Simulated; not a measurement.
Planning a GW calculation on HfS2 (1T monolayer).

The cell holds 3 atoms: 1 Hf and 2 S. Cell: a = 3.656 Å, b = 3.656 Å, c = 29.000 Å, α = 90.0°, β = 90.0°, γ = 120.0°. Vacuum lies along c.

```xyz
3
Lattice="3.6556 0.0000 0.0000 -1.8278 3.1659 0.0000 0.0000 0.0000 29.0000" Properties=species:S:1:pos:R:3
Hf    0.0000    0.0000   14.5000
S     0.0000    2.1106   15.9442
S     1.8278    1.0553   13.0558
```

The structure was relaxed with PBE. The runs that relaxed it are not among those shown. Spin-orbit coupling is left out unless a run names it. PAW set soft_2, made with PBE.

Runs so far (start PBE, default PAW files, 6×6×1 mesh). Times are wall times on 1 × NVIDIA H100 80GB HBM3 (shared by 6 runs) with 3 threads of AMD EPYC 7R13 (Zen 3), shared host, good to a factor of about two.

```csv
bands summed,cutoff (eV),gap on the mesh (eV),time
163,33,2.431,16 s
427,66,2.484,42 s
898,110,2.573,91 s
```

What should the next rung give, with 1634 bands and screening to 165 eV, and where is the limit?

The error falls about as one over the bands when the cutoff rises with them. A line through the two highest rungs given predicts 2.610 eV; the run gave 2.623 eV, close to it. The two highest rungs put the limit near 2.683 eV, the pair below near 2.655 eV; their difference is a rough measure of what is unsettled in bands and cutoff; the mesh is a separate error.

Gaps are over the mesh's points; an edge off the mesh would be missed. Limits: not at the basis limit; coarse mesh for a sheet; no spin-orbit coupling.

[Paths, hosts, dates, memory and timing lines, banners, echoed tables and standing remarks are left out of the program output.]

[Logs are printed without paths, hosts, clocks, repeated set-up lines and the standing remarks that a program may print on its own settings, such as how far it seeks lower states.]

[Runs of the session that timed out or met a known fault of the program may be left out.]

[Cells called generated may have been cut or substituted from an entry of the Crystallography Open Database or the Materials Project.]

[Hosts, paths, dates, database ids (printed as entryN), source tags and the programs' standing remarks are cut or masked in the printed files.]
